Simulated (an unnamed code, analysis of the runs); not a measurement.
# From contact to tunnelling in a linear Al chain, part 3 of 3

How fast does the current decay across a gap in a linear Al chain?

unnamed code; DFT PBE, plane waves, PAW; relaxation of a chain's period (the session's first sound run).

So far, conductance of the junction (G₀): step 4 (transmission, stretch of the bond -0.2 Å) 1.97; step 9 (stretch of the bond 1.8 Å) 0.0955; step 11 (stretch of the bond 2.5 Å) 0.0122; step 12 (stretch of the bond 3.3 Å) 0.00146; step 13 (stretch of the bond 4.2 Å) 1.4e-4.

### 14. Comparing the runs

Times are for 4 threads of Arm Neoverse V1, shared host. Results by setting:

| no. | stretch of the bond (Å) | conductance at 300 K (G₀) | time | memory (GiB) |
| --- | --- | --- | --- | --- |
| 1 | -0.2 | 1.971 | 20 s | 1.6 |
| 2 | 0.3 | 1.927 | 20 s | 1.6 |
| 3 | 0.7 | 1.573 | 22 s | 1.6 |
| 4 | 1.2 | 0.6926 | 24 s | 1.7 |
| 5 | 1.8 | 0.09545 | 24 s | 1.7 |
| 6 | 2.5 | 0.01216 | 23 s | 1.7 |
| 7 | 3.3 | 0.001460 | 23 s | 1.8 |
| 8 | 4.2 | 1.39e-4 | 25 s | 1.8 |

The runs together. Transmission against energy, zero at the Fermi level:

| energy (eV) | -0.2 | 0.3 | 1.2 | 1.8 | 3.3 | 4.2 |
| --- | --- | --- | --- | --- | --- | --- |
| -2.0000 | 0.999 | 0.985 | 0.371 | 0.0679 | 0.00133 | 1.3e-4 |
| -1.7550 | 1 | 0.994 | 0.378 | 0.0665 | 0.00140 | 1.5e-4 |
| -1.5100 | 0.994 | 1 | 0.354 | 0.0529 | 0.00116 | 1.3e-4 |
| -1.2650 | 0 | 0 | 0 | 0.00579 | 1.4e-4 | 1.6e-5 |
| -0.9850 | 0 | 0 | 0 | 0 | 0 | 0 |
| -0.7400 | 0 | 0 | 0 | 0 | 0 | 0 |
| -0.4950 | 0 | 0 | 0 | 0 | 0 | 0 |
| -0.2500 | 1.92 | 1.81 | 0.125 | 0.00585 | 7.1e-5 | 6.4e-6 |
| -0.0050 | 1.97 | 1.93 | 0.720 | 0.101 | 0.00154 | 1.5e-4 |
| 0.2400 | 1.95 | 1.87 | 0.470 | 0.0683 | 0.00119 | 1.2e-4 |
| 0.4850 | 1.92 | 1.82 | 0.407 | 0.0643 | 0.00125 | 1.3e-4 |
| 0.7650 | 1.92 | 1.82 | 0.432 | 0.0795 | 0.00176 | 2.0e-4 |
| 1.0100 | 2.68 | 2.47 | 0.600 | 0.143 | 0.00603 | 0.00104 |
| 1.2550 | 2.79 | 2.62 | 0.750 | 0.210 | 0.0117 | 0.00232 |
| 1.5000 | 2.84 | 2.69 | 0.878 | 0.276 | 0.0185 | 0.00409 |
| 1.7450 | 2.86 | 2.73 | 0.992 | 0.344 | 0.0278 | 0.00680 |

### 15. Fit

This step: exponential fit of the tunnelling conductance (analysis of the runs above).

A straight line through the logarithm tests for exponential decay.

The conductance of the junction by stretch of one bond:

| stretch of one bond (Å) | conductance of the junction (G₀) |
| --- | --- |
| 1.800 | 0.0955 |
| 2.500 | 0.0122 |
| 3.300 | 0.00146 |
| 4.200 | 1.4e-4 |

Least-squares line through the logarithm of the conductance of the junction (ln values against stretch of one bond). The fit:

| slope | intercept | r.m.s. residual | points |
| --- | --- | --- | --- |
| -2.71 | 2.453 | 0.06597 | 4 |

By hand, from the two widest gaps: β = ln(0.00146 / 1.4e-4) / 0.9 Å = 2.61 per Å. With G ∝ exp(−2κd), κ = 1.306 Å⁻¹, and a flat barrier of ħ²κ²/2m = 3.81 eV·Å² × κ² = 6.50 eV would give it.

### 16. A varied input: output.transmission.temperature = 200.0

This step: DFT PBE, plane waves, PAW; transmission of a junction in a chain; changed: output.transmission.temperature = 200.0 (unnamed code).

The atoms of the transmission run (1.2 Å) are kept and the input is varied, to see whether the result depends on it.

Input file input.yaml:

```yaml
crystal:
  lattice:
    - [7.5, 0.0, 0.0]
    - [0.0, 7.5, 0.0]
    - [0.0, 0.0, 32.5975070541]
  atoms:
    - { symbol: Al, position: [0.5, 0.5, 0.0] }
    - { symbol: Al, position: [0.5, 0.5, 0.074091336] }
    - { symbol: Al, position: [0.5, 0.5, 0.148182672] }
    - { symbol: Al, position: [0.5, 0.5, 0.222274008] }
    - { symbol: Al, position: [0.5, 0.5, 0.296365344] }
    - { symbol: Al, position: [0.5, 0.5, 0.37045668] }
    - { symbol: Al, position: [0.5, 0.5, 0.481360647] }
    - { symbol: Al, position: [0.5, 0.5, 0.555451984] }
    - { symbol: Al, position: [0.5, 0.5, 0.62954332] }
    - { symbol: Al, position: [0.5, 0.5, 0.703634656] }
    - { symbol: Al, position: [0.5, 0.5, 0.777725992] }
    - { symbol: Al, position: [0.5, 0.5, 0.851817328] }
    - { symbol: Al, position: [0.5, 0.5, 0.925908664] }
kpoints:
  mp_grid: { grid: [1, 1, 4] }
scf:
  occupations: { method: fermi_dirac, width: 0.05 }
hamiltonian:
  xc: pbe
output:
  transmission:
    e_range: [-2, 2]
    de: 0.035
    kmesh: [1, 1]
    reduced_basis: true
    leads: [[12, 0]]
    temperature: 200.0
  dos: { projected: true, e_range: [-4, 3] }
  write_potential: true
  write_density: true
  volumetric_format: npy
```

Launch:

```sh
dft run input.yaml --threads 4 --pin off --max-ram 8192MiB --backend cpu --events-out ev --progress --plain --runs-dir out
```

The job ended after 38 s (4 threads of Arm Neoverse V1, shared host; peak memory 1.7 GiB).

Numbers from this step:

```yaml
energy_at_zero_smearing: -6960.7965 eV
transmission_at_the_energy_nearest_the_fermi_level_one_spin: 0.7201
step_of_the_lead_s_hamiltonian: 14.5 meV
```

The transmission, one spin by energy, zero at the Fermi level:

| energy (eV) | transmission, one spin |
| --- | --- |
| -2.000 | 0.371 |
| -1.790 | 0.378 |
| -1.615 | 0.372 |
| -1.405 | 0.303 |
| -1.195 | 0 |
| -0.985 | 0 |
| -0.810 | 0 |
| -0.600 | 0 |
| -0.390 | 0 |
| -0.215 | 0.195 |
| -0.005 | 0.720 |
| 0.205 | 0.496 |
| 0.415 | 0.411 |
| 0.590 | 0.412 |
| 0.800 | 0.438 |
| 1.010 | 0.600 |
| 1.185 | 0.710 |
| 1.395 | 0.825 |
| 1.605 | 0.928 |
| 1.815 | 1.02 |

It took 38 s against 24 s for the run it varies; the program gives no conductance for this window, step and temperature, so that result is lost.

The transmission at the energy nearest the Fermi level, one spin, channels at the energy nearest the Fermi level, one spin and step of the lead's Hamiltonian stay within 0.2 % plus 0.001 of the run it varies.

### 17. The same system on other settings

This step: DFT PBE, plane waves, PAW; transmission of a junction in a chain; changed: output.transmission.e_range = [-3, 3], output.transmission.de = 0.02, output.transmission.reduced_basis = false (unnamed code).

input.yaml: that of step 16 with these lines changed.

```diff
@@ -27,8 +27,7 @@
   transmission:
-    e_range: [-2, 2]
-    de: 0.035
+    e_range: [-3, 3]
+    de: 0.02
     kmesh: [1, 1]
-    reduced_basis: true
+    reduced_basis: false
     leads: [[12, 0]]
-    temperature: 200.0
   dos: { projected: true, e_range: [-4, 3] }
```

The job ended after 12 min (4 threads; peak memory 5.3 GiB).

This step gave:

| Item | Value |
| --- | --- |
| transmission at the energy nearest the Fermi level, one spin | 0.7184 |
| conductance of the junction | 0.6926 G₀ |

Table of transmission, one spin by energy, zero at the Fermi level:

energy (eV), transmission, one spin and a bar:
```
  -3.0000       0.25 ###
  -2.7600       0.29 ####
  -2.5000       0.33 ####
  -2.2600       0.35 #####
  -2.0000       0.37 #####
  -1.7800       0.38 #####
  -1.7600       0.38 #####
  -1.5000       0.35 #####
  -1.2600       0.00 
  -1.0000       0.00 
  -0.7600       0.00 
  -0.5000       0.00 
  -0.2600       0.11 #
   0.0000       0.72 #########
   0.2400       0.47 ######
   0.5000       0.41 #####
   0.7400       0.43 ######
   1.0000       0.59 ########
   1.2400       0.74 ##########
   1.5000       0.88 ###########
   1.7400       0.99 #############
   2.0000       1.10 ##############
   2.2400       1.21 ################
   2.5000       1.33 #################
   2.7400       1.69 ######################
   3.0000       2.33 ##############################
```

It took 12 min against 24 s for the run it varies, and the conductance is 0.693 G₀ against 0.693 G₀.

The transmission at the energy nearest the Fermi level, one spin, channels at the energy nearest the Fermi level, one spin, step of the lead's Hamiltonian and conductance of the lead as this run defines it stay within 0.2 % plus 0.001 of the run it varies.

### 18. Outcome

```yaml
conductance_bond_stretched_by_minus_0p2_a: 1.97 G₀
conductance_bond_stretched_by_0p3_a: 1.93 G₀
conductance_bond_stretched_by_0p7_a: 1.57 G₀
conductance_bond_stretched_by_1p2_a: 0.693 G₀
conductance_bond_stretched_by_1p8_a: 0.0955 G₀
conductance_bond_stretched_by_2p5_a: 0.0122 G₀
conductance_bond_stretched_by_3p3_a: 0.00146 G₀
conductance_bond_stretched_by_4p2_a: 1.4e-4 G₀
mean_slope_of_ln_g_over_the_4_widest_gaps: 2.71 per Å, one decade in 0.85 Å
```

What this shows: The conductance falls from 1.97 G₀ to 1.4e-4 G₀ as the bond goes from -0.2 to 4.2 Å of stretch. If the last points tunnel through a flat barrier, the slope of 2.71 per Å, fitted over the 4 widest gaps, answers to an apparent barrier of 7.0 eV; this is no work function, since the chain's confinement and orbital character enter. The other bonds were kept at the relaxed length, so the jump to contact of a real chain is absent. Transport is coherent and elastic here: the atoms are frozen, so scattering by vibrations plays no part. One term of the program's error estimate for a conductance, of a junction or of the perfect wire, reaches 12 % in this session. A cell with an odd number of electrons ran without spin; a level of the scatterer near the Fermi level could split if spin were allowed. The lead's cell of one atom keeps the chain straight and evenly spaced; a zigzag or dimerised form may lie lower.

[Logs are printed without paths, hosts, clocks, repeated set-up lines and the standing remarks that a program may print on its own settings, such as how far it seeks lower states.]

[Hosts, paths, dates, database ids (printed as entryN), source tags and the programs' standing remarks are cut or masked in the printed files.]
